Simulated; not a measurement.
# Bands by layer and vacuum level of the (110) face of zinc-blende SiC (22-atom slab), part 3 of 3

Aim: the bands that angle-resolved photoemission would see on the (110) face of zinc-blende SiC (22-atom slab), and the vacuum level.

DFT, PBEsol, plane-wave PAW, scalar-relativistic; PAW set soft_1.

So far, gap on the k-mesh (eV): step 2 (relaxing the atoms) 0.211.

## 3. Layer-resolved bands, DOS and potential (continued)

The intensity has structure finer than the step of the table below, so its rows give means over 1 eV, whole bins alone (the curve runs from -17.7 to 1.43 eV). Peaks (eV: height): C K -7.6: 46.1, -2.5: 100.0; C K, E along x -7.6: 49.4, -2.6: 102; C K, E along y -7.6: 47.2, -2.5: 97.4; C K, E along z -7.6: 41.7, -2.4: 101, -0.4: 64.0; Si K-beta -11.6: 54.6, -3.4: 100.0.

Shapes are the site's partial DOS without matrix elements, which overweights lines from ligand s bands. The intensity by emission energy less the core level's binding energy, zero at the valence-band maximum; means over each step; 7 of 9 lines; values in % of the unpolarised maximum:

| emission energy less the core level's binding energy (eV) | C K | C K, E along x | C K, E along y | C K, E along z | Si K-beta | Si K-beta, E along x | Si K-beta, E along y |
| --- | --- | --- | --- | --- | --- | --- | --- |
| -17 | 0.236 | 0.238 | 0.232 | 0.239 | 2.43 | 2.54 | 2.43 |
| -16 | 0.559 | 0.541 | 0.537 | 0.598 | 5.76 | 5.95 | 5.75 |
| -15 | 1.64 | 1.58 | 1.59 | 1.76 | 14.5 | 15.1 | 14.6 |
| -14 | 3.09 | 3.04 | 3.02 | 3.22 | 26.1 | 27.7 | 26.4 |
| -13 | 4.35 | 4.30 | 4.32 | 4.44 | 39.0 | 41.6 | 39.7 |
| -12 | 4.72 | 4.63 | 4.63 | 4.91 | 51.7 | 55.6 | 52.2 |
| -11 | 3.12 | 3.03 | 2.98 | 3.36 | 46.0 | 51.3 | 45.6 |
| -10 | 2.12 | 2.38 | 2.07 | 1.93 | 19.5 | 22.5 | 18.5 |
| -9 | 9.85 | 11.6 | 10.2 | 7.74 | 19.1 | 21.8 | 18.4 |
| -8 | 36.3 | 39.6 | 37.2 | 32.1 | 36.8 | 38.2 | 35.7 |
| -7 | 36.6 | 39.6 | 36.4 | 33.9 | 40.5 | 40.5 | 40.1 |
| -6 | 36.4 | 39.2 | 36.1 | 34.0 | 51.1 | 51.6 | 51.8 |
| -5 | 53.1 | 55.6 | 53.0 | 50.7 | 73.4 | 73.4 | 74.3 |
| -4 | 73.8 | 78.8 | 72.4 | 70.2 | 92.5 | 92.8 | 93.6 |
| -3 | 93.2 | 95.7 | 91.4 | 92.6 | 97.3 | 96.4 | 96.1 |
| -2 | 90.4 | 93.0 | 88.3 | 90.0 | 71.3 | 70.3 | 69.2 |
| -1 | 51.7 | 45.3 | 56.4 | 53.3 | 30.9 | 29.8 | 28.8 |
| 0 | 27.4 | 8.94 | 32.6 | 40.8 | 11.8 | 10.4 | 9.91 |

Window up to 5.4 eV. Shell moments, by row:

| element | shell | occupied states an atom | centre of occupied part (eV) | rms width of occupied part (eV) | centre up to the window's top (eV) | rms width up to the window's top (eV) |
| --- | --- | --- | --- | --- | --- | --- |
| Si | 3s | 0.962 | -9.51 | 3.708 | -7.208 | 6.147 |
| Si | 3p | 2.032 | -6.547 | 4.063 | -3.628 | 5.729 |
| C | 2s | 1.153 | -10.52 | 3.478 | -8.29 | 6.072 |
| C | 2p | 3.761 | -4.08 | 2.714 | -3.338 | 3.476 |

The broadened DOS, unweighted empty DOS by E, zero at the valence-band maximum; read off at these points:

E (eV), broadened DOS, unweighted empty DOS (states/eV/cell) and a bar:
```
    -0.97       0.00 
    -0.77       0.00 
    -0.67       0.00 
    -0.47       0.00 
    -0.37       0.01 
    -0.17       0.03 
    -0.07       0.07 
     0.03       0.11 
     0.13       0.16 #
     0.33       0.26 #
     0.43       0.32 #
     0.63       0.42 ##
     0.73       0.49 ##
     0.93       0.78 ###
     1.03       1.02 ####
     1.23       1.55 ######
     1.43       1.96 ########
     1.53       2.16 ########
     1.73       2.71 ##########
     1.83       3.09 ############
     2.03       4.02 ###############
     2.13       4.39 #################
     2.23       4.50 #################
     2.33       4.30 #################
     2.43       3.89 ###############
     2.63       3.17 ############
     2.83       3.44 #############
     2.93       3.88 ###############
     3.13       4.67 ##################
     3.23       4.85 ###################
     3.43       5.01 ###################
     3.53       5.10 ####################
     3.73       5.14 ####################
     3.93       5.36 #####################
     4.03       5.80 ######################
     4.23       6.93 ###########################
     4.33       7.29 ############################
     4.53       7.49 #############################
     4.63       7.53 #############################
     4.83       7.80 ##############################
```

The spectra weight each projected shell by its atomic cross section (Dirac–Hartree–Slater) and angular factor, for unpolarised light with the analyser at 60° from the beam. Broadening, on top of any smearing of the DOS itself: a Gaussian of 0.3 eV and a Lorentzian of 0.05 eV plus 0.03 times the binding energy (full widths), Fermi edge at 300 K. Each atom is damped by exp[−depth/(λ cos θ)], θ = 45° from the normal, λ from the universal curve. Curves are cut 10 eV under the photon energy, above any shell that the free atom's threshold puts out of reach, or at the lower edge of the window: 11.2 eV at 21.2 eV, 17.7 eV at 40.8 eV, 17.7 eV at 1486.7 eV, 17.7 eV at 8047.8 eV and 17.7 eV at 9251.7 eV. Dipole terms alone, which is rough above 3 keV; no background, satellites or final-state effects.

Share of each shell in the spectrum's area (%), by photon energy:

| shell | 21.2 eV | 40.8 eV | 1486.7 eV | 8047.8 eV | 9251.7 eV |
| --- | --- | --- | --- | --- | --- |
| Si 3s | 0.7 | 4.5 | 47.7 | 71.2 | 72.4 |
| Si 3p | 2.1 | 6.4 | 15.6 | 4.7 | 4.2 |
| C 2s | 2.8 | 15.6 | 33.6 | 23.7 | 23.0 |
| C 2p | 94.3 | 73.5 | 3.1 | 0.4 | 0.3 |

Cross sections used, in Mb an electron:

| shell | 21.2 eV | 40.8 eV | 1486.7 eV | 8047.8 eV | 9251.7 eV |
| --- | --- | --- | --- | --- | --- |
| Si 3s | 0.13 | 0.19 | 5.3e-4 | 7.1e-6 | 4.8e-6 |
| Si 3p | 0.15 | 0.14 | 8.8e-5 | 2.4e-7 | 1.4e-7 |
| C 2s | 0.58 | 0.56 | 3.1e-4 | 2.0e-6 | 1.3e-6 |
| C 2p | 2.7 | 0.84 | 9.8e-6 | 1.2e-8 | 6.5e-9 |

Regions along c: top from 20.3 to 26.6 Å, middle from 12.6 to 17.1 Å.

States with weight above 0.08 nearest the zero at S of the zone, within the window kept, -7.9 to 5.9 eV (levels that the program groups as degenerate share a row):

| E (eV) | weight, total | weight, top | weight, middle |
| --- | --- | --- | --- |
| -2.41 | 1.00 | 0.28 | 0.29 |
| -2.35 | 1.00 | 0.13 | 0.16 |
| -2.09 | 1.00 | 0.12 | 0.33 |
| -1.84 | 1.00 | 0.21 | 0.17 |
| -1.79 | 1.00 | 0.04 | 0.49 |
| -1.70 | 1.00 | 0.09 | 0.42 |
| -0.06 | 1.00 | 0.42 | 0.01 |
| 0.00 | 1.00 | 0.41 | 0.03 |
| 1.65 | 1.00 | 0.45 | 0.01 |
| 1.70 | 1.00 | 0.45 | 0.01 |

The largest force component on a free atom is 0.007 eV/Å, so the atoms are at rest for these settings too.

## 4. Results

```
ionisation potential          : 5.54 eV
electron affinity (Kohn–Sham) : 5.33 eV
```

**Reading.** The valence top of the (110) face of zinc-blende SiC (22-atom slab) lies 5.54 eV below the vacuum and the lowest empty level 5.33 eV. Only the strongest levels a point were stored, too few to count surface states. At 21.2 eV the valence spectrum has its highest listed peaks within 10.8 eV at 0.4 eV (C 2p), 1.9 eV (C 2p), 2.5 eV (C 2p), 3.6 eV (C 2p) and 7.5 eV (C 2p). At 1486.7 eV the valence spectrum has its highest listed peaks within 13 eV at 3.7 eV (mixed, Si 3p leading), 4.3 eV (mixed, Si 3s leading), 5.8 eV (mixed, Si 3s leading), 7.5 eV (Si 3s) and 11.7 eV (C 2s). The shell named is the one with most of the intensity, cross sections included, not always the one with most states there. In the main run, from 1486.7 eV towards hard X-rays the Si 3s share grows by 25 points, as its cross section falls more slowly with photon energy than those of the shells it gains on. The affinity uses the Kohn–Sham gap, which is too small, so the true affinity is lower and the true ionisation potential usually higher.

What the underlying runs cost (PBEsol, SiC, 22 atoms, k-mesh 8×6×1, cutoff 420 eV), all on 4 threads of Intel Xeon at 2.50GHz (Skylake/Cascade Lake), shared host:

| run | wall time |
| --- | --- |
| relaxation of atoms | 2.1 min |
| SCF, states at listed k-points and DOS | 89 s |

[Logs are printed without paths, hosts, clocks, repeated set-up lines and the standing remarks that a program may print on its own settings, such as how far it seeks lower states.]

[Hosts, paths, dates, database ids (printed as entryN), source tags and the programs' standing remarks are cut or masked in the printed files.]

[Maps of the electrostatic potential energy from the program leave out the sawtooth potential of an applied field or a dipole correction, so their vacuum need not be flat; work functions include it.]
